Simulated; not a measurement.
# What other settings do to the phonons of NbTe2 monolayer (2H), part 2 of 2

Which inputs matter for the phonons of NbTe2 monolayer (2H), and which break the run?

DFT PBE, scalar-relativistic, plane waves, PAW.

So far, highest frequency on the path or at a solved wavevector (cm⁻¹): step 3 (phonons on a q mesh) 241.

## 5. Test: shifted k mesh (continued)

Frequencies (cm⁻¹) solved at each irreducible wavevector; negative means imaginary. Frequencies by wavevector, by row:

| q in reciprocal lattice units | star | mode 1 | mode 2 | mode 3 | mode 4 | mode 5 | mode 6 | mode 7 | mode 8 | mode 9 |
| --- | --- | --- | --- | --- | --- | --- | --- | --- | --- | --- |
| 0 0 0 | 1 | 0 | 0 | 0 | 90.6 | 90.6 | 155.6 | 199.9 | 199.9 | 241.3 |
| 0 -0.5 0 | 2 | -34.2 | 71.9 | 76.5 | 109.9 | 130.5 | 138.1 | 142.5 | 182.1 | 200.8 |
| -0.5 -0.5 0 | 1 | -34.2 | 71.9 | 76.5 | 109.9 | 130.5 | 138.1 | 142.5 | 182.1 | 200.8 |

Patterns of degenerate modes are one choice out of their space. The modes at Γ (shares of kinetic energy by element, %):

| mode | frequency (cm⁻¹) | symmetry | Nb % | Te % |
| --- | --- | --- | --- | --- |
| 1 | 0.0 | acoustic | 27 | 73 |
| 2 | 0.0 | acoustic | 27 | 73 |
| 3 | 0.0 | acoustic | 27 | 73 |
| 4 | 90.6 | E'' | 0 | 100 |
| 5 | 90.6 | E'' | 0 | 100 |
| 6 | 155.6 | A1' | 0 | 100 |
| 7 | 199.9 | E' | 73 | 27 |
| 8 | 199.9 | E' | 73 | 27 |
| 9 | 241.3 | A2'' | 73 | 27 |

With shifted k mesh the modes at Γ move by up to 0.2 cm⁻¹.

## 6. Test: a typed displacement of 0.08 Å

The change under test: a typed displacement of 0.08 Å. A short step drowns in force noise and a long one picks up anharmonic terms. Against the base run the input also has finite displacements, to which this key belongs, in place of linear response, in a 2×2×1 supercell and a 18×18×1 k mesh.

input.yaml reads:

```yaml
crystal:
  lattice:
    - [3.6941741295, 0.0, 0.0]
    - [-1.8470870647, 3.1992486421, 0.0]
    - [0.0, 0.0, 31.0]
  atoms:
    - { symbol: Nb, position: [0.3333333333, 0.6666666667, 0.3225806452] }
    - { symbol: Te, position: [0.6666666667, 0.3333333333, 0.3819730431] }
    - { symbol: Te, position: [0.6666666667, 0.3333333333, 0.2631882473] }
  periodic: [true, true, false]
kpoints:
  mp_grid: { grid: [18, 18, 1] }
hamiltonian:
  xc: pbe
scf:
  occupations: { method: methfessel_paxton, width: 0.15 }
output:
  eigenvalues: true
phonons:
  method: fd
  supercell: [2, 2, 1]
  temperatures: { t_max: 1000, t_step: 50 }
  qpath:
    path:
      - [0.0, 0.0, 0.0]
      - [0.5, 0.0, 0.0]
      - [0.33333333, 0.33333333, 0.0]
      - [0.0, 0.0, 0.0]
    npoints: 10
  amplitude: 0.08
```

On the command line:

```sh
$ dft run input.yaml --threads 8 --pin off --max-ram 14336MiB --backend cpu --events-out ev --progress --plain --runs-dir out
```

Numbers of over 12 decimals in the logs are rounded to 6 here.

What it wrote:

```text
Engine: dft, aarch64-unknown-linux-gnu
Pseudopotentials: kind: paw
Pseudopotential: Nb, paw, valence charge 13, recommended cutoff 420 eV (normal), Nb.paw
Pseudopotential: Te, paw, valence charge 16, recommended cutoff 420 eV (normal), Te.paw
Functional definition: PBE
  parameter kappa = 0.804
  parameter beta = 0.066725
  exchange = pbe_x(kappa = kappa, mu = beta*pi^2/3)
  correlation = pbe_c(beta = beta)
Crystal: 12 atoms, lattice volume = 1465.504 Å³
Basis set: ecut = 420 eV, 28783 PW (Γ), exchange–correlation on 100×100×432 points (8 copies of the dense FFT grid, shifted against one another)
Bands: 108, of which v1, the nominal top of the filled ones, is band 90 counted from 1 (89 counted from 0)
Symmetry: 48 space group operations
k-points: 12 of 81 (time reversal used)
Non-local potential: Nb, projectors of the file, l = 0: 3, l = 1: 2, l = 2: 2, l = 3: 1
Non-local potential: Te, projectors of the file, l = 0: 2, l = 1: 2, l = 2: 2, l = 3: 2
PAW form: soft (Blöchl's): semilocal exchange-correlation on the pseudo side does not see the compensation charge
PAW one-centre angular grid: Nb, 590 points (default); XC on 64 Gauss nodes
PAW one-centre angular grid: Te, 590 points (default); XC on 64 Gauss nodes
Initial density: handed on by an earlier stage of this run
Initial wavefunctions: those handed on with the density
Functional: x = pbe(κ = 0.804, μ = 0.219515), c = pbe(β = 0.066725)
SCF iter   1: F=—  HF=-74053.902290 eV  |F-HF|=—  |Δ(HF+E_count)|=         —  Δρ=1.45e-7  dr2=3.11e-10  ethr=5.56e-12  ⟨swp⟩=3.1  Hψ=3253  notcnv=0
preconditioner: auto → LDOS  [metal: Δε(μ)=0.038 eV  Ē_g=6.602 eV  σ=0.150 eV  W_gap=0.21  n_scr=174 (ndim 8)  ℏωp=8.0 eV  f_vac=0.748  D(μ)=15.42/eV (n_scr^D=66)  β→1.0]
SCF iter   2: F=-74053.902290 eV  HF=-74053.902290 eV  |F-HF|=1.54e-9  |Δ(HF+E_count)|=   5.22e-9  S|Δr|=    0.00e0  Δρ=6.49e-8  dr2=8.90e-11  ethr=1.00e-12  ⟨swp⟩=5.6  Hψ=4864  notcnv=0
SCF 1 converged in 2 iterations: F = -74053.902290 eV  dr2 = 8.90e-11
[...]
phonons: the bands overlap, so this run is a metal and interpolates without the dipole-dipole term. If the crystal is really an insulator or semiconductor, its LO-TO splitting is missing
Symmetry: 2 space group operations
k-points: 25 of 81 (time reversal used)
[...]
SCF 2 converged in 11 iterations: F = -74053.878919 eV  dr2 = 4.08e-11
[...]
SCF 3 converged in 10 iterations: F = -74053.880883 eV  dr2 = 1.85e-11
[...]
SCF 4 converged in 11 iterations: F = -74053.876394 eV  dr2 = 5.91e-11
[...]
SCF 5 converged in 10 iterations: F = -74053.877430 eV  dr2 = 9.66e-11
the harmonic batch is solved at displacements of 0.04 Å and a dr2 threshold of 1.0e-9 eV too, to whose constants those of the typed 0.08 Å and 1.0e-9 eV are held (scf.occupations.method, Limitations)
[...]
SCF 6 converged in 2 iterations: F = -74053.902290 eV  dr2 = 8.90e-11
[...]
```

It took 4.9 min on 8 threads of Arm Neoverse V2, shared host; peak memory 7.3 GiB.

The run was cut off at the time limit after its SCF cycle had converged; no result of it is taken.

The program's message: “Warning: RAYON”

## 7. Summary of results

```json
{
 "highest optical mode at the zone centre (no LO-TO term), base": "241 cm⁻¹",
 "lowest optical zone-centre mode, base": "90.6 cm⁻¹",
 "highest optical mode at the zone centre (no LO-TO term), shifted k mesh": "241 cm⁻¹",
 "lowest optical zone-centre mode, shifted k mesh": "90.6 cm⁻¹"
}
```

**Reading.** With fixed occupations the run was refused at the start: fixed occupations on a metal. With shifted k mesh the modes at Γ move by up to 0.2 cm⁻¹. With a typed displacement of 0.08 Å the run was stopped at its time limit after 296 s, which says nothing on the setting. The base run itself has imaginary modes: it ran to its end, but the structure is not a minimum. With no gap, or one that is small against the smearing, the frequencies hang on the k mesh and the smearing, most of all near Kohn anomalies. The phonon runs are without spin polarisation, although the cell has an odd electron count. In a sheet or slab the interpolated bending branch near Γ is rough, since the rotational sum rule isn't imposed. Spin-orbit coupling is left out, which can matter for the heavy elements here. The starting cell was built on a prototype and not taken from a measurement. These are harmonic frequencies at zero temperature: anharmonic shifts, linewidths and thermal expansion are left out.

[Logs are printed without paths, hosts, clocks, repeated set-up lines and the standing remarks that a program may print on its own settings, such as how far it seeks lower states.]

[Hosts, paths, dates, database ids (printed as entryN), source tags and the programs' standing remarks are cut or masked in the printed files.]
